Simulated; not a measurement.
# Moving the knobs of a GW run on NiS2 (pentagonal sheet)

A base run on NiS2 (pentagonal sheet), then changed inputs.

Program: an electronic-structure code. Level of theory: G0W0 on PBE, plane waves, PAW. Results are calculated unless marked as measured.

In doubt: one-shot GW on d or f shells is unsure, so the values of those runs are not to be relied on.

### Step 1. The starting structure

The cell holds 6 atoms: 2 Ni and 4 S. Cell: a = 5.219 Å, b = 5.330 Å, c = 25.500 Å, α = 90.0°, β = 90.0°, γ = 90.0°. Vacuum lies along c.

The structure was relaxed with PBE. The runs that relaxed it are not among those shown. The default PAW set here is soft_2. Its files were made with PBE. The Coulomb interaction is cut off across the vacuum.

### Step 2. The base run: 4×4×1 mesh, 392 empty bands, screening to 39 eV

G0W0 replaces the xc potential by the self-energy, built once from these orbitals. Only a window of levels is corrected, while the sums run over the empty bands that the input names.

input.yaml

```yaml
crystal:
  lattice:
    - [5.2194619928, 0.0, 0.0]
    - [0.0, 5.3295523512, 0.0]
    - [0.0, 0.0, 25.5]
  atoms:
    - { symbol: Ni, position: [0.0, 0.0, 0.5] }
    - { symbol: Ni, position: [0.5, 0.5, 0.5] }
    - { symbol: S, position: [0.1173714194, 0.3756028485, 0.4774467022] }
    - { symbol: S, position: [0.8826285806, 0.6243971515, 0.5225532978] }
    - { symbol: S, position: [0.3826285806, 0.8756028485, 0.4774467022] }
    - { symbol: S, position: [0.6173714194, 0.1243971515, 0.5225532978] }
  periodic: [true, true, false]
kpoints:
  mp_grid: { grid: [4, 4, 1] }
hamiltonian:
  xc: pbe
scf:
  occupations: { method: fixed }
gw:
  n_empty_bands: 392
  ecut_chi: 39.0
  qp_bands: [v2, c2]
  qp_kpoints: band_edges
  screening: { model: contour_deformation }
```

On the command line:

```
dft run input.yaml --threads 8 --pin off --max-ram 17510MiB --backend cpu --events-out ev --progress --plain --runs-dir out
```

Numbers of over 12 decimals in the logs are rounded to 6 here.

Output:

```text
Engine: dft, x86_64-unknown-linux-gnu
Pseudopotentials: kind: paw
Pseudopotential: Ni, paw, valence charge 18, recommended cutoff 420 eV (normal), Ni.paw
Pseudopotential: S, paw, valence charge 6, recommended cutoff 420 eV (normal), S.paw
Functional definition: PBE
  parameter kappa = 0.804
  parameter beta = 0.066725
  exchange = pbe_x(kappa = kappa, mu = beta*pi^2/3)
  correlation = pbe_c(beta = beta)
Crystal: 6 atoms, lattice volume = 709.344 Å³
Basis set: ecut = 420 eV, 13853 PW (Γ)
Bands: 36, of which v1, the nominal top of the filled ones, is band 30 counted from 1 (29 counted from 0)
Symmetry: 4 space group operations
Space group: P21/c (ITA 14), of the structure as read, at distance tolerance 8.9e-5 Å
k-points: 9 of 16
Non-local potential: Ni, projectors of the file, l = 0: 3, l = 1: 2, l = 2: 3, l = 3: 1
Non-local potential: S, projectors of the file, l = 0: 2, l = 1: 2, l = 2: 2
PAW form: soft (Blöchl's): semilocal exchange-correlation on the pseudo side does not see the compensation charge
PAW one-centre angular grid: Ni, 590 points (default); XC on 64 Gauss nodes
PAW one-centre angular grid: S, 110 points (default); XC on 64 Gauss nodes
Initial density: superposition of atomic densities (neutral atoms: chi_scale 0, normalization atom), corrected by the library's trained network
Initial wavefunctions: pseudopotential atomic-orbital guess
Functional: x = pbe(κ = 0.804, μ = 0.219515), c = pbe(β = 0.066725)
SCF iter   1: F=—  HF=-15289.251888 eV  |F-HF|=—  |Δ(HF+E_count)|=         —  Δρ=2.93e-3  dr2=2.09e-2  ethr=1.77e-3  ⟨swp⟩=7.7  Hψ=1592  notcnv=0  defer=36
preconditioner: auto → Resta (q_TF=auto, 1.808 Å⁻¹)  ε∞=2.4  [insulator: Δε(μ)=0.886 eV  Ē_g=7.698 eV  n_scr=78 (ndim 8)  ℏωp=9.2 eV  f_vac=0.809  ε∞_Penn≈2.4  vacuum switching on, ρ_ref=4.3e-3 e/Å³]
SCF iter   2: F=—  HF=-15289.249274 eV  |F-HF|=—  |Δ(HF+E_count)|=   2.61e-3  Δρ=2.27e-3  dr2=1.82e-2  ethr=3.48e-5  ⟨swp⟩=3.4  Hψ=872  notcnv=0  defer=36
SCF iter   3: F=—  HF=-15289.257697 eV  |F-HF|=—  |Δ(HF+E_count)|=   8.42e-3  Δρ=4.17e-3  dr2=9.38e-2  ethr=3.03e-5  ⟨swp⟩=3.8  Hψ=713  notcnv=0  defer=36  recentre
SCF iter   4: F=—  HF=-15289.247303 eV  |F-HF|=—  |Δ(HF+E_count)|=   1.04e-2  Δρ=1.98e-4  dr2=1.75e-4  ethr=3.03e-5  ⟨swp⟩=3.2  Hψ=613  notcnv=0  defer=36
SCF iter   5: F=—  HF=-15289.247474 eV  |F-HF|=—  |Δ(HF+E_count)|=   1.71e-4  Δρ=1.50e-4  dr2=9.65e-5  ethr=2.92e-7  ⟨swp⟩=3.3  Hψ=761  notcnv=0  defer=36
SCF iter   6: F=—  HF=-15289.247486 eV  |F-HF|=—  |Δ(HF+E_count)|=   1.18e-5  Δρ=2.21e-5  dr2=3.24e-6  ethr=1.61e-7  ⟨swp⟩=2.9  Hψ=556  notcnv=0  defer=36
SCF iter   7: F=—  HF=-15289.247487 eV  |F-HF|=—  |Δ(HF+E_count)|=   1.07e-6  Δρ=4.89e-6  dr2=1.35e-7  ethr=5.40e-9  ⟨swp⟩=3.2  Hψ=630  notcnv=0  defer=36
[...]
E_kinetic    = 994.380546
  E_local      = -76550.887364  (includes V_loc(G=0)·N_el)
  E_nonlocal   = 1388.711926
  E_hartree    = 37056.911730
  E_xc         = -556.464029
  E_vxc        = -566.285341  (∫ρ·V_xc dr)
  E_paw        = -5664.269947  (= ΣΔE_a)
  E_vpaw       = -1077.240925  (= ΣTr[D̂ρ^β])
  E_aug_tail   = 0.001024  (compensation charges beyond the density's cutoff)
  E_ewald      = 28042.368627
  E_smearing   = -0.000000  (= −TS)
  E_closure    = -0.000000  (closes the sum)
  Σ components = -15289.247487   (vs F -15289.247487, Δ=0.00e0)
--- Band table (eV; the first three rows and the last of 9) ---
  k-point 0: bands = [... 26 lower, -6.1554, -5.8642, -5.7568, -5.2848, -4.0046, -3.1334, -2.7259, -2.5533, ... 2 higher]
  k-point 1: bands = [... 26 lower, -6.1585, -5.9126, -5.8049, -5.4060, -4.0981, -3.7400, -3.2140, -2.3699, ... 2 higher]
  k-point 2: bands = [... 26 lower, -6.0164, -6.0164, -5.6970, -5.6970, -4.0238, -4.0238, -3.1616, -3.1616, ... 2 higher]
  k-point 8: bands = [... 26 lower, -6.3202, -6.3202, -6.0404, -6.0404, -4.4709, -4.4709, -2.1981, -2.1981, ... 2 higher]
--- G₀W₀: contour deformation, 7 samples at zero and on the imaginary axis and 1 off it, 16 q-points, 392 empty bands' worth ---
  eigenvalues of the whole cell's RPA ε∞ on this k-mesh (on a slab, of 1 + 4πα/V) = 1.1135, 3.4118, 3.4812; static W/v taken at q = 0 is 0.523936
  gw.qp_kpoints: band_edges: 9 of 9 stored k-points solved, in 1 pass; an edge of the gap read off the rows below is read off those points alone
  `?` marks the rows in doubt; gw_qp.tsv's column doubts and the gw_qp event give each row's grounds
    ik  band        ε_KS         Σx   Σc(E_QP)       V_xc       Z   E_QP_lin       E_QP  E_QP is
     0    29     -5.7568   -38.2978     6.1092   -31.9132  0.6043    -6.0375    -6.0321  root
     0    30     -5.2848   -33.9056     5.4391   -28.1380  0.6216    -5.6207    -5.6133  root
     0    31     -4.0046   -24.5154    -1.8835   -27.2125  0.6410    -3.1331    -3.1911  root
     0    32     -3.1334   -10.1201    -3.9098   -14.9342  0.6719    -2.1638    -2.2291  root
     1    29     -5.8049   -37.2350     6.2727   -30.6481  0.6007    -6.1268    -6.1191  root
     1    30     -5.4060   -32.3129     5.1853   -26.8252  0.6237    -5.7147    -5.7083  root
     1    31     -4.0981   -23.4900    -2.1963   -26.5761  0.6493    -3.1415    -3.2083  root
     1    32     -3.7400   -17.8137    -2.7667   -21.4168  0.6663    -2.8444    -2.9035  root
[...]
4    29     -5.9000   -38.7048     7.2967   -31.0144  0.5815    -6.3078    -6.2937  root ?
[...]
5    29     -5.9592   -36.3969     6.3842   -29.6927  0.5922    -6.2875    -6.2791  root ?
     5    30     -5.9592   -36.3969     6.3842   -29.6927  0.5922    -6.2875    -6.2791  root ?
[...]
7    31     -4.0814   -22.2270    -2.7397   -25.9739  0.6520    -2.9765    -3.0742  root
     7    32     -4.0814   -22.2270    -2.7397   -25.9739  0.6520    -2.9765    -3.0742  root
     8    29     -6.0404   -39.3231     7.4610   -31.4926  0.5699    -6.4225    -6.4099  root ?
     8    30     -6.0404   -39.3231     7.4610   -31.4926  0.5699    -6.4225    -6.4099  root ?
     8    31     -4.4709   -26.1091    -1.9541   -29.0753  0.6516    -3.3880    -3.4588  root
     8    32     -4.4709   -26.1091    -1.9541   -29.0753  0.6516    -3.3880    -3.4588  root
[key lines of the parts left out:]
SCF converged after 8 iterations
Free energy (F): -15289.247487 eV
Fermi energy:    -5.284847 eV
```

It took 60 s on 8 threads of Intel Xeon 6975P-C (Granite Rapids), shared host; peak memory 6.5 GiB; 6.9 min of CPU time.

This step gave:

| Item | Value |
| --- | --- |
| bands summed | 422 |
| plane waves in the screening matrix | 405 |
| q-points in the mesh | 16 |
| G0W0 gap on the mesh | 2.154 eV |
| k of the valence top | 0, 0, 0 |
| k of the conduction bottom | -0.5, -0.5, 0 |
| starting gap on the mesh | 0.8139 eV |
| Z at the valence top | 0.6216 |
| Z at the conduction bottom | 0.6516 |
| least direct G0W0 gap on the computed points | 2.398 eV |

The gap on the mesh goes from 0.81 eV to 2.15 eV, a correction of +1.34 eV. Between the two edge states, bare exchange in place of the xc potential would open the gap by 8.73 eV, and correlation takes back 7.39 eV.

### Step 3. Variant: frequency model

input.yaml, as its differences from that of step 2:

```diff
@@ -24,2 +24,2 @@
   qp_kpoints: band_edges
-  screening: { model: contour_deformation }
+  screening: { model: godby_needs }
```

Output:

```text
[...]
Crystal: 6 atoms, lattice volume = 709.344 Å³
Basis set: ecut = 420 eV, 13853 PW (Γ)
Bands: 36, of which v1, the nominal top of the filled ones, is band 30 counted from 1 (29 counted from 0)
[... 1 set-up line as in the run before ...]
[...]
k-points: 9 of 16
[...]
SCF iter   1: F=—  HF=-15289.251888 eV  |F-HF|=—  |Δ(HF+E_count)|=         —  Δρ=2.93e-3  dr2=2.09e-2  ethr=1.77e-3  ⟨swp⟩=7.7  Hψ=1592  notcnv=0  defer=36
[...]
SCF iter   8: F=-15289.247487 eV  HF=-15289.247487 eV  |F-HF|=2.77e-8  |Δ(HF+E_count)|=   1.41e-7  Δρ=2.91e-6  dr2=3.43e-8  ethr=1.67e-10  ⟨swp⟩=19.9  Hψ=1717  notcnv=0
SCF 1 converged in 8 iterations: F = -15289.247487 eV  dr2 = 3.43e-8
[...]
NSCF: frozen V_eff on 9 k-points
G₀W₀ screening: q 1/9
[... further progress lines ...]
SCF converged after 8 iterations
Free energy (F): -15289.247487 eV
[...]
Internal energy: -15289.247487 eV  (E = F + TS)
E sigma→0 (E₀):  -15289.247487 eV
Fermi energy:    -5.284847 eV
[...]
--- Band table (eV; the first three rows and the last of 9) ---
  k-point 0: bands = [... 26 lower, -6.1554, -5.8642, -5.7568, -5.2848, -4.0046, -3.1334, -2.7259, -2.5533, ... 2 higher]
  k-point 1: bands = [... 26 lower, -6.1585, -5.9126, -5.8049, -5.4060, -4.0981, -3.7400, -3.2140, -2.3699, ... 2 higher]
  k-point 2: bands = [... 26 lower, -6.0164, -6.0164, -5.6970, -5.6970, -4.0238, -4.0238, -3.1616, -3.1616, ... 2 higher]
  k-point 8: bands = [... 26 lower, -6.3202, -6.3202, -6.0404, -6.0404, -4.4709, -4.4709, -2.1981, -2.1981, ... 2 higher]
--- G₀W₀: ω_p = 38.3462 eV, 16 q-points, 392 empty bands' worth ---
[...]
GN-PPA: 451472/2428693 pairs with Re ω̃² < 0 across q-mesh
[...]
0    29     -5.7568   -38.2978     6.0880   -31.9132  0.7005    -6.0546    -6.0533  root
     0    30     -5.2848   -33.9056     5.4186   -28.1380  0.7142    -5.6355    -5.6338  root
     0    31     -4.0046   -24.5154    -1.6522   -27.2125  0.7307    -2.9499    -2.9597  root
     0    32     -3.1334   -10.1201    -3.7406   -14.9342  0.7661    -2.0459    -2.0599  root
     1    29     -5.8049   -37.2350     6.2271   -30.6481  0.7012    -6.1668    -6.1647  root
     1    30     -5.4060   -32.3129     5.1601   -26.8252  0.7175    -5.7350    -5.7335  root
     1    31     -4.0981   -23.4900    -1.9717   -26.5761  0.7342    -2.9718    -2.9837  root
     1    32     -3.7400   -17.8137    -2.5918   -21.4168  0.7521    -2.7180    -2.7286  root
[...]
8    29     -6.0404   -39.3231     7.3457   -31.4926  0.6883    -6.5294    -6.5251  root
     8    30     -6.0404   -39.3231     7.3457   -31.4926  0.6883    -6.5294    -6.5251  root
     8    31     -4.4709   -26.1091    -1.7348   -29.0753  0.7285    -3.2260    -3.2396  root
     8    32     -4.4709   -26.1091    -1.7348   -29.0753  0.7285    -3.2260    -3.2396  root
```

Wall time 1.8 min (8 threads); peak memory 6.4 GiB; 10 min of CPU time.

The G0W0 gap on the mesh is 2.394 eV.

Against the base:

```tsv
setting	base	variant
frequency model	contour deformation	plasmon pole
```

```tsv
quantity	variant	base
starting gap on the mesh	0.814	0.814
G0W0 gap on the mesh	2.394	2.154
least direct G0W0 gap on the computed points	2.626	2.398
Z at the valence top	0.714	0.622
Z at the conduction bottom	0.729	0.652
```

### Step 4. What came out

```json
{
  "base": "2.15 eV, 60 s",
  "frequency model": "2.39 eV, 1.8 min"
}
```

Frequency model: the gap moves by +0.24 eV. All runs here use a coarse mesh and modest cutoffs; they test settings and are not final values. Mesh or cutoff lie under what a gap needs, so these runs test behaviour and cost; their gaps are not to be quoted. The mesh in the plane is coarse for a sheet; gap and any exciton binding can still move on denser ones. The runs have no spin polarisation. For a closed low-spin shell that is the natural state; where a d or f shell is open it is a constraint, and the gap is then not the crystal's own. With d states at the gap, one-shot GW leans hard on its start.

[Paths, hosts, dates, memory and timing lines, banners, echoed tables and standing remarks are left out of the program output.]

[Logs are printed without paths, hosts, clocks, repeated set-up lines and the standing remarks that a program may print on its own settings, such as how far it seeks lower states.]

[Runs of the session that timed out or met a known fault of the program may be left out.]

[Cells called generated may have been cut or substituted from an entry of the Crystallography Open Database or the Materials Project.]

[Hosts, paths, dates, database ids (printed as entryN), source tags and the programs' standing remarks are cut or masked in the printed files.]
